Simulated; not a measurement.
# Simulated STM of 1T-CdBrI, 3 layers, AB, part 3 of 4

Wanted: filled- and empty-state images of 1T-CdBrI, 3 layers, AB.

Plane-wave DFT, PBE-D4, built-in PAW (the session's first sound run).

So far, decay constant at -1.5 V (Å⁻¹): step 3 (images and spectra) 1.42.

## (4) Another functional: hamiltonian.xc = "r2scan"

This step: plane-wave DFT, r2SCAN, built-in PAW; Tersoff-Hamann images, but for the change named below.

The geometry is kept and the functional is r2SCAN; other changes against the main runs: but for the change named below files, cutoff 420 → 500 and no dispersion term, which doesn't act on the electrons.

Input file input.yaml:

```yaml
crystal:
  lattice:
    - [4.1277415841, 0.0, 0.0]
    - [-2.063870792, 3.5747290721, 0.0]
    - [0.0, 0.0, 34.141056858]
  atoms:
    - { symbol: I, position: [0.6666666667, 0.3333333333, 0.2489671024] }
    - { symbol: Cd, position: [0.0, 0.0, 0.3010661568] }
    - { symbol: Br, position: [0.3333333333, 0.6666666667, 0.3456188679] }
    - { symbol: I, position: [0.0, 0.0, 0.4417251567] }
    - { symbol: Cd, position: [0.3333333333, 0.6666666667, 0.4937042998] }
    - { symbol: Br, position: [0.6666666667, 0.3333333333, 0.5383641766] }
    - { symbol: I, position: [0.6666666667, 0.3333333333, 0.6541580845] }
    - { symbol: Cd, position: [0.0, 0.0, 0.7062446239] }
    - { symbol: Br, position: [0.3333333333, 0.6666666667, 0.7510328976] }
kpoints:
  mp_grid: { grid: [18, 18, 1] }
hamiltonian:
  xc: r2scan
scf:
  occupations: { method: fermi_dirac, width: 0.05 }
  convergence: { dr2_threshold: 1.0e-09 }
  n_extra_bands: 16
efield:
  axis: 3
  dipole_correction: true
  ramp_position: 0.97
  ramp_width: 0.06
output:
  band_densities: [{ e_range: [-1.5, 0] }, { e_range: [0, 1.5] }]
  write_potential: true
  write_density: true
  volumetric_format: npy
```

The run is started by

```
$ dft run input.yaml --threads 4 --pin off --max-ram 12288MiB --backend cpu --events-out ev --progress --plain --runs-dir out
```

Numbers of over 12 decimals in the logs are rounded to 6 here.

The program printed:

```text
[...]
Crystal: 9 atoms, lattice volume = 503.770 Å³
Basis set: ecut = 500 eV, 12803 PW (Γ), exchange–correlation on 128×128×1000 points (64 copies of the dense FFT grid, shifted against one another)
Bands: 82, of which v1, the nominal top of the filled ones, is band 66 counted from 1 (65 counted from 0)
Symmetry: 6 space group operations
[...]
k-points: 37 of 324 (time reversal used)
[...]
SCF iter   1: F=—  HF=-55774.986053 eV  |F-HF|=—  |Δ(HF+E_count)|=         —  Δρ=3.59e-3  dr2=8.23e-2  dr2_τ=5.18e-2  ethr=1.77e-3  p=-0.026 e·Å  D=-9.24e-3 V/Å  ΔV_dip=0.32 eV  dr2_dipole=5.04e-3  V_vac-E_F(+/−)=5.41/5.09 eV  ⟨swp⟩=11.2  Hψ=16000  notcnv=0  defer=195
[...]
SCF iter  12: F=-55775.016035 eV  HF=-55775.016035 eV  |F-HF|=6.40e-10  |Δ(HF+E_count)|=  2.55e-10  Δρ=1.09e-7  dr2=5.75e-10  dr2_τ=2.03e-12  ethr=1.00e-12  p=-0.074 e·Å  D=-2.67e-2 V/Å  ΔV_dip=0.91 eV  dr2_dipole=1.18e-10  V_vac-E_F(+/−)=5.60/4.69 eV  ⟨swp⟩=4.0  Hψ=7488  notcnv=0
SCF 1 converged in 12 iterations: F = -55775.016035 eV  dr2 = 5.75e-10
[...]
SCF converged after 12 iterations
an eigenvalue changed by more than its tolerance at an iteration that met the thresholds in force, so the SCF went on 2 times, its first undamped step at iteration 11: the last check found none over its tolerance
Free energy (F): -55775.016035 eV
[...]
Internal energy: -55775.016035 eV  (E = F + TS)
E sigma→0 (E₀):  -55775.016035 eV
Fermi energy:    1.767405 eV
Dipole field:    D = -0.026724 V/Å  (p = -0.074401 e·Å, saw-weighted, corrected)
Work function:   Φ+ = 5.6046 eV   Φ− = 4.6922 eV
[...]
--- Band table (eV; the first three rows and the last of 37) ---
  k-point 0: bands = [... 62 lower, 0.2295, 0.2295, 0.5689, 0.5689, 2.9974, 3.5666, 3.9086, 5.2489, ... 12 higher]
  k-point 1: bands = [... 62 lower, 0.1086, 0.2109, 0.4422, 0.5499, 3.1037, 3.6455, 3.9830, 5.3822, ... 12 higher]
  k-point 2: bands = [... 62 lower, -0.1034, 0.1188, 0.1599, 0.4976, 3.3608, 3.8284, 4.1625, 5.6898, ... 12 higher]
  k-point 36: bands = [... 62 lower, -0.7941, -0.5618, -0.5530, -0.1309, 3.6780, 3.9613, 4.2605, 6.5761, ... 12 higher]
--- Band densities, each state counted as filled ---
  window                                       electrons  max residual (eV)  cut levels
  e_range: [-1.5, 0]                            0.419753             9.7e-7           0
  e_range: [0, 1.5]                             0.395062             4.1e-5           0
```

Elapsed: 2.8 min, on 4 threads of Arm Neoverse V1, shared host; peak memory 3.3 GiB; 11 min of CPU time.

Numbers from this step:

- gap on the k-mesh: 2.385 eV
- dipole along the normal: -0.07440 e·Å
- decay constant at -1.5 V: 1.397 Å⁻¹
- decay constant at +1.5 V: 1.050 Å⁻¹
- step between the vacuum levels: 0.9124 eV
- ionisation energy, upper face: 6.803 eV
- electron affinity, upper face: 4.418 eV
- ionisation energy, lower face: 5.891 eV

Tip height over the top atom over a1 and a2. Constant current at the density 4.290e-07 e/Å^3, sample bias -1.5 V.

Ten even steps from '_' (2.88 Å) to '@' (3.07 Å):
```
__..--++##%%@@@@@@@@%%##++--..__
..--++##%%@@@@@@@@@@%%##++--..__
--++##%%@@@@@@@@@@@@%%##++--....
==##%%@@@@@@@@@@@@@@%%##==--::--
**%%@@@@@@@@@@@@@@@@%%**==::::==
##@@@@@@@@@@@@@@@@@@##++--::--++
%%@@@@@@@@@@@@@@@@%%**==::::==**
%%@@@@@@@@@@@@@@%%**==--::--==**
%%@@@@@@@@@@@@%%**++--::::--++**
##%%%%%%%%%%##**==--::..::--==**
**########**++==--::....::--==++
==++++++====--::::::::::::::--==
----------::::::--------::::::--
........::::--====++====--::::..
______..--==++********++==--..__
____..--==**##%%%%%%##**==--..__
```
Columns: a1 from 0 to 0.938; rows upwards: a2 from 0 to 0.938.

Tip height over the top atom over a1 and a2. Constant current at the density 2.069e-07 e/Å^3, sample bias +1.5 V.

Values in Å, 16 rows by 16 columns:
```
2.93 2.94 2.96 2.98 3.00 3.02 3.04 3.05 3.05 3.04 3.02 3.00 2.98 2.96 2.94 2.93
2.94 2.96 2.98 3.01 3.04 3.06 3.07 3.08 3.07 3.06 3.04 3.01 2.98 2.96 2.94 2.93
2.95 2.98 3.01 3.04 3.07 3.09 3.10 3.10 3.09 3.07 3.04 3.01 2.98 2.95 2.94 2.94
2.97 3.00 3.04 3.07 3.10 3.11 3.12 3.11 3.10 3.07 3.04 3.00 2.97 2.95 2.94 2.95
2.99 3.02 3.06 3.09 3.11 3.12 3.12 3.11 3.09 3.06 3.02 2.99 2.96 2.95 2.95 2.96
3.01 3.04 3.07 3.10 3.12 3.12 3.12 3.10 3.07 3.04 3.01 2.97 2.95 2.94 2.95 2.97
3.02 3.05 3.08 3.10 3.11 3.11 3.10 3.08 3.05 3.02 2.98 2.96 2.94 2.94 2.96 2.98
3.02 3.05 3.07 3.09 3.10 3.09 3.07 3.05 3.02 2.99 2.96 2.94 2.93 2.94 2.96 2.99
3.02 3.04 3.06 3.07 3.07 3.06 3.04 3.02 2.99 2.96 2.94 2.93 2.93 2.94 2.96 2.99
3.01 3.02 3.04 3.04 3.04 3.02 3.01 2.98 2.96 2.94 2.92 2.92 2.92 2.94 2.96 2.98
2.99 3.00 3.01 3.01 3.00 2.99 2.97 2.96 2.94 2.93 2.92 2.92 2.93 2.94 2.96 2.97
2.97 2.98 2.98 2.98 2.97 2.96 2.95 2.94 2.93 2.93 2.92 2.93 2.93 2.94 2.95 2.96
2.95 2.96 2.96 2.95 2.95 2.95 2.94 2.94 2.94 2.94 2.94 2.94 2.94 2.94 2.95 2.95
2.94 2.94 2.94 2.94 2.94 2.95 2.95 2.96 2.96 2.96 2.96 2.96 2.95 2.95 2.94 2.94
2.93 2.93 2.93 2.94 2.95 2.96 2.97 2.98 2.99 2.99 2.98 2.97 2.96 2.95 2.94 2.93
2.93 2.93 2.94 2.95 2.97 2.99 3.01 3.02 3.02 3.02 3.01 2.99 2.97 2.95 2.94 2.93
```
Columns: a1 from 0 to 0.938; rows upwards: a2 from 0 to 0.938.

The gap is 2.38 eV, with the valence edge 6.80 eV and the conduction edge 4.42 eV under the upper vacuum level.

## (5) Another functional: hamiltonian.xc = "lda"

This step: plane-wave DFT, LDA, built-in PAW; Tersoff-Hamann images, but for the change named below.

The geometry is kept and the functional is LDA; other changes against the main runs: but for the change named below files and no dispersion term, which doesn't act on the electrons.

Edit input.yaml of step 4 so:

```diff
@@ -18,3 +18,3 @@
 hamiltonian:
-  xc: r2scan
+  xc: lda
 scf:
```

The program printed:

```text
[...]
Crystal: 9 atoms, lattice volume = 503.770 Å³
Basis set: ecut = 420 eV, 9751 PW (Γ)
Bands: 82, of which v1, the nominal top of the filled ones, is band 66 counted from 1 (65 counted from 0)
Symmetry: 6 space group operations
[...]
k-points: 37 of 324 (time reversal used)
[...]
SCF iter   1: F=—  HF=-54508.501140 eV  |F-HF|=—  |Δ(HF+E_count)|=         —  Δρ=4.78e-3  dr2=8.60e-2  ethr=1.77e-3  p=-0.026 e·Å  D=-9.24e-3 V/Å  ΔV_dip=0.32 eV  dr2_dipole=6.96e-3  V_vac-E_F(+/−)=5.72/5.41 eV  ⟨swp⟩=11.6  Hψ=16020  notcnv=0  defer=178
[...]
SCF iter  11: F=-54508.477093 eV  HF=-54508.477093 eV  |F-HF|=1.46e-11  |Δ(HF+E_count)|=  1.02e-10  Δρ=8.38e-8  dr2=1.21e-10  ethr=1.00e-12  p=-0.075 e·Å  D=-2.68e-2 V/Å  ΔV_dip=0.92 eV  dr2_dipole=1.22e-11  V_vac-E_F(+/−)=5.83/4.91 eV  ⟨swp⟩=14.3  Hψ=13745  notcnv=0
SCF 1 converged in 11 iterations: F = -54508.477093 eV  dr2 = 1.21e-10
[...]
SCF converged after 11 iterations
Free energy (F): -54508.477093 eV
[...]
Internal energy: -54508.477093 eV  (E = F + TS)
E sigma→0 (E₀):  -54508.477093 eV
Fermi energy:    1.485512 eV
Dipole field:    D = -0.026834 V/Å  (p = -0.074706 e·Å, saw-weighted, corrected)
Work function:   Φ+ = 5.8303 eV   Φ− = 4.9142 eV
[...]
--- Band table (eV; the first three rows and the last of 37) ---
  k-point 0: bands = [... 62 lower, 0.3026, 0.3026, 0.6381, 0.6381, 2.2525, 2.8540, 3.2083, 4.4465, ... 12 higher]
  k-point 1: bands = [... 62 lower, 0.1734, 0.2843, 0.5027, 0.6193, 2.3762, 2.9434, 3.2896, 4.5878, ... 12 higher]
  k-point 2: bands = [... 62 lower, -0.0328, 0.1674, 0.2344, 0.5680, 2.6666, 3.1488, 3.4859, 4.9173, ... 12 higher]
  k-point 36: bands = [... 62 lower, -0.6901, -0.4628, -0.4578, -0.0421, 3.1204, 3.4021, 3.7011, 5.9126, ... 12 higher]
--- Band densities, each state counted as filled ---
  window                                       electrons  max residual (eV)  cut levels
  e_range: [-1.5, 0]                            2.500000             3.0e-6           0
  e_range: [0, 1.5]                             1.345679             1.1e-4           0
```

Run time: 67 s. Hardware: 4 threads; peak memory 2.1 GiB.

This step gave:

```yaml
dipole_along_the_normal: -0.07471 e·Å
decay_constant_at_minus_1p5_v: 1.527 Å⁻¹
decay_constant_at_plus_1p5_v: 1.054 Å⁻¹
step_between_the_vacuum_levels: 0.9161 eV
```

Tip height over the top atom over a1 and a2. Constant current at the density 1.344e-05 e/Å^3, sample bias -1.5 V.

Values in Å, 12 rows by 16 columns, each cell a mean:
```
2.67 2.75 2.85 2.94 3.02 3.07 3.11 3.13 3.12 3.10 3.05 2.99 2.90 2.81 2.71 2.65
2.78 2.88 2.98 3.07 3.13 3.18 3.20 3.21 3.19 3.15 3.09 3.01 2.91 2.80 2.72 2.70
2.90 3.00 3.10 3.17 3.22 3.25 3.26 3.25 3.22 3.16 3.09 2.99 2.88 2.79 2.74 2.79
2.98 3.09 3.17 3.23 3.26 3.28 3.28 3.25 3.21 3.14 3.05 2.94 2.83 2.76 2.78 2.87
3.05 3.14 3.20 3.25 3.27 3.27 3.26 3.22 3.15 3.07 2.96 2.84 2.75 2.74 2.82 2.93
3.07 3.15 3.20 3.23 3.24 3.23 3.20 3.15 3.06 2.96 2.84 2.73 2.68 2.73 2.84 2.97
3.06 3.12 3.16 3.18 3.18 3.15 3.10 3.03 2.92 2.80 2.67 2.59 2.62 2.73 2.86 2.97
3.02 3.06 3.09 3.09 3.07 3.03 2.97 2.88 2.76 2.64 2.54 2.52 2.60 2.72 2.84 2.94
2.93 2.96 2.97 2.96 2.93 2.88 2.81 2.73 2.64 2.57 2.54 2.57 2.64 2.73 2.81 2.88
2.83 2.84 2.84 2.82 2.80 2.77 2.74 2.71 2.69 2.68 2.68 2.69 2.71 2.74 2.77 2.80
2.71 2.71 2.72 2.74 2.76 2.79 2.82 2.85 2.86 2.86 2.85 2.83 2.80 2.76 2.74 2.72
2.64 2.66 2.72 2.80 2.87 2.93 2.97 3.00 3.01 3.00 2.97 2.92 2.86 2.79 2.72 2.66
```
Columns: a1 from 0 to 0.967; rows upwards: a2 from 0 to 0.967.

Tip height over the top atom over a1 and a2. Constant current at the density 5.628e-06 e/Å^3, sample bias +1.5 V.

Values in Å, 12 rows by 16 columns, each cell a mean:
```
2.93 2.95 2.96 2.99 3.01 3.03 3.04 3.05 3.04 3.03 3.02 3.00 2.98 2.96 2.94 2.93
2.95 2.97 3.00 3.02 3.05 3.06 3.07 3.08 3.07 3.05 3.03 3.00 2.98 2.95 2.94 2.94
2.97 3.00 3.03 3.06 3.08 3.10 3.10 3.09 3.08 3.06 3.03 3.00 2.97 2.95 2.95 2.95
3.00 3.03 3.06 3.08 3.10 3.11 3.11 3.10 3.08 3.05 3.02 2.99 2.96 2.95 2.95 2.97
3.02 3.05 3.07 3.09 3.11 3.11 3.10 3.08 3.05 3.02 2.99 2.97 2.95 2.95 2.96 2.99
3.03 3.05 3.07 3.09 3.09 3.09 3.07 3.05 3.02 3.00 2.97 2.95 2.94 2.95 2.97 3.00
3.02 3.04 3.06 3.06 3.06 3.05 3.03 3.01 2.99 2.96 2.94 2.94 2.94 2.95 2.97 3.00
3.01 3.02 3.03 3.03 3.02 3.01 3.00 2.98 2.96 2.94 2.93 2.93 2.94 2.95 2.97 2.99
2.98 2.99 2.99 2.99 2.98 2.97 2.96 2.95 2.94 2.93 2.93 2.93 2.94 2.95 2.96 2.97
2.96 2.96 2.96 2.96 2.96 2.95 2.95 2.95 2.95 2.95 2.95 2.95 2.95 2.95 2.95 2.96
2.94 2.94 2.94 2.95 2.95 2.96 2.96 2.97 2.97 2.97 2.97 2.97 2.96 2.95 2.95 2.94
2.93 2.93 2.94 2.96 2.97 2.98 3.00 3.00 3.01 3.00 3.00 2.98 2.97 2.95 2.94 2.93
```
Columns: a1 from 0 to 0.967; rows upwards: a2 from 0 to 0.967.

The gap is 1.61 eV.

## (6) Varying the input

This step: plane-wave DFT, PBE-D4, built-in PAW; Tersoff-Hamann images.

A run with a changed input: it repeats the earlier run that gave the images with kpoints.mp_grid.grid from [18, 18, 1] to [4, 4, 1]; its output block differs too.

Edit input.yaml of step 5 so:

```diff
@@ -16,5 +16,6 @@
 kpoints:
-  mp_grid: { grid: [18, 18, 1] }
+  mp_grid: { grid: [4, 4, 1] }
 hamiltonian:
-  xc: lda
+  xc: pbe
+  dispersion: d4
 scf:
```

The program printed:

```text
[...]
Crystal: 9 atoms, lattice volume = 503.770 Å³
Basis set: ecut = 420 eV, 9751 PW (Γ)
Bands: 82, of which v1, the nominal top of the filled ones, is band 66 counted from 1 (65 counted from 0)
Symmetry: 6 space group operations
[...]
k-points: 4 of 16 (time reversal used)
[...]
SCF iter   1: F=—  HF=-55660.551601 eV  |F-HF|=—  |Δ(HF+E_count)|=         —  Δρ=6.35e-4  dr2=9.75e-3  ethr=1.77e-3  p=-0.026 e·Å  D=-9.24e-3 V/Å  ΔV_dip=0.32 eV  dr2_dipole=4.65e-3  V_vac-E_F(+/−)=5.36/5.05 eV  ⟨swp⟩=11.2  Hψ=1736  notcnv=0  defer=16
[...]
SCF iter  10: F=-55660.551571 eV  HF=-55660.551571 eV  |F-HF|=0.00e0  |Δ(HF+E_count)|=  6.40e-10  Δρ=1.58e-7  dr2=2.20e-10  ethr=1.00e-12  p=-0.075 e·Å  D=-2.69e-2 V/Å  ΔV_dip=0.92 eV  dr2_dipole=1.36e-11  V_vac-E_F(+/−)=5.53/4.61 eV  ⟨swp⟩=13.5  Hψ=1475  notcnv=0
SCF 1 converged in 10 iterations: F = -55660.551571 eV  dr2 = 2.20e-10
[...]
SCF converged after 10 iterations
Free energy (F): -55660.551571 eV
[...]
Internal energy: -55660.551571 eV  (E = F + TS)
E sigma→0 (E₀):  -55660.551571 eV
Fermi energy:    1.834600 eV
Dipole field:    D = -0.026910 V/Å  (p = -0.074919 e·Å, saw-weighted, corrected)
Work function:   Φ+ = 5.5314 eV   Φ− = 4.6127 eV
[...]
--- Band table (eV) ---
  k-point 0: bands = [... 62 lower, 0.5633, 0.5633, 0.9029, 0.9029, 2.7631, 3.3474, 3.6877, 4.9328, ... 12 higher]
  k-point 1: bands = [... 62 lower, 0.0334, 0.0670, 0.3121, 0.6445, 3.5442, 3.8215, 4.1828, 5.4304, ... 12 higher]
  k-point 2: bands = [... 62 lower, -0.1512, 0.1301, 0.2183, 0.4557, 2.8227, 3.2624, 3.5196, 5.3691, ... 12 higher]
  k-point 3: bands = [... 62 lower, -0.4412, -0.1962, -0.0702, 0.2735, 3.5071, 3.8524, 4.1490, 6.2290, ... 12 higher]
--- Band densities, each state counted as filled ---
  window                                       electrons  max residual (eV)  cut levels
  e_range: [-1.5, 0]                            1.625000             2.9e-6           0
  e_range: [0, 1.5]                             0.875000             2.9e-5           0
```

Run time: 8.6 s. Hardware: 4 threads; peak memory 0.98 GiB; 25 s of CPU time.

```
                                    quantity  this run  earlier run  difference
          ionisation energy, upper face (eV)     6.463        6.477      -0.014
          electron affinity, upper face (eV)     4.603        4.609     -0.0065
               dipole along the normal (e·Å)  -0.07492     -0.07502      9.7e-5
                      gap on the k-mesh (eV)     1.860        1.868     -0.0077
              decay constant at -1.5 V (Å⁻¹)     2.032        1.417        0.62
              decay constant at +1.5 V (Å⁻¹)     1.119        1.022       0.096
corrugation at +1.5 V, setpoint from 3 Å (Å)    0.4455       0.2526        0.19
```

What moves beyond 0.01 in its unit (for the dipole 0.5 % and 5e-5 e·Å, for corrugations under 0.1 Å a tenth of their size): decay constant at -1.5 V (+0.615 Å⁻¹), corrugation at +1.5 V, setpoint from 3 Å (+0.193 Å), decay constant at +1.5 V (+0.0963 Å⁻¹) and ionisation energy, upper face (-0.0142 eV).

The change shows in the results, which are not taken further.

(Part 3 of 4 ends here.)

[Logs are printed without paths, hosts, clocks, repeated set-up lines and the standing remarks that a program may print on its own settings, such as how far it seeks lower states.]

[Hosts, paths, dates, database ids (printed as entryN), source tags and the programs' standing remarks are cut or masked in the printed files.]
